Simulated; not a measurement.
# The potential step between two gates: black arsenene bilayer, AB

Two oppositely charged gates put a neutral stack in a displacement field D. The voltage between them is D/ε₀ times an electrical distance, shorter than the real one because the stack screens.

How it was computed: unnamed code, plane waves with PAW datasets (the program's set soft_2), PBE-D3(BJ); isolated slab, charged sheets 5 Å from the outer atoms behind model barriers, atoms held. Voltages count from the uncharged case.

```
  run  D/ε₀ (V/nm)  step in an electron's potential, upper less lower gate (eV)
run 1       −1.810                                                       −1.400
run 2        0.000                                                        0.000
run 3        0.905                                                        0.700
run 4        1.810                                                        1.400
run 5        2.714                                                        2.099
run 6        3.619                                                            ?
```

Q: Estimate the withheld value from the rows shown.

A least-squares line through the 5 rows shown has slope 0.7734 and intercept 0.0000; no row lies more than 0.001 eV off it. The size of the slope, 0.773 nm, is the electrical distance; the sheets are 1.782 nm apart, and screening reaches beyond the outer atoms. At 3.619 it gives 0.7734 × 3.619 + 0.0000 = 2.799 eV, beyond the rows fitted. Rounding and scatter of the rows alone allow about ±0.001 eV there.

The run itself gives 2.799 eV: a miss of 0.000 eV, or 0.0 % of the value. Screening stays linear to within 1 % over this range.

Caveats: The gates are model sheets, not atoms.

Measured cost of this study's runs, whether or not they are used above (PBE-D3(BJ), As, 8 atoms, cutoff 420 eV), all on 4 threads of AMD EPYC (Zen 3), shared host:

| run | k-mesh | runs | wall time |
| --- | --- | --- | --- |
| cell relaxation | 8×8×1 | 1 | 9 min |
| SCF, bands and DOS | 16×20×1 | 3 | 11 min each |
| SCF and bands | 16×20×1 | 3 | 11 to 12 min each |

[Logs are printed without paths, hosts, clocks, repeated set-up lines and the standing remarks that a program may print on its own settings, such as how far it seeks lower states.]
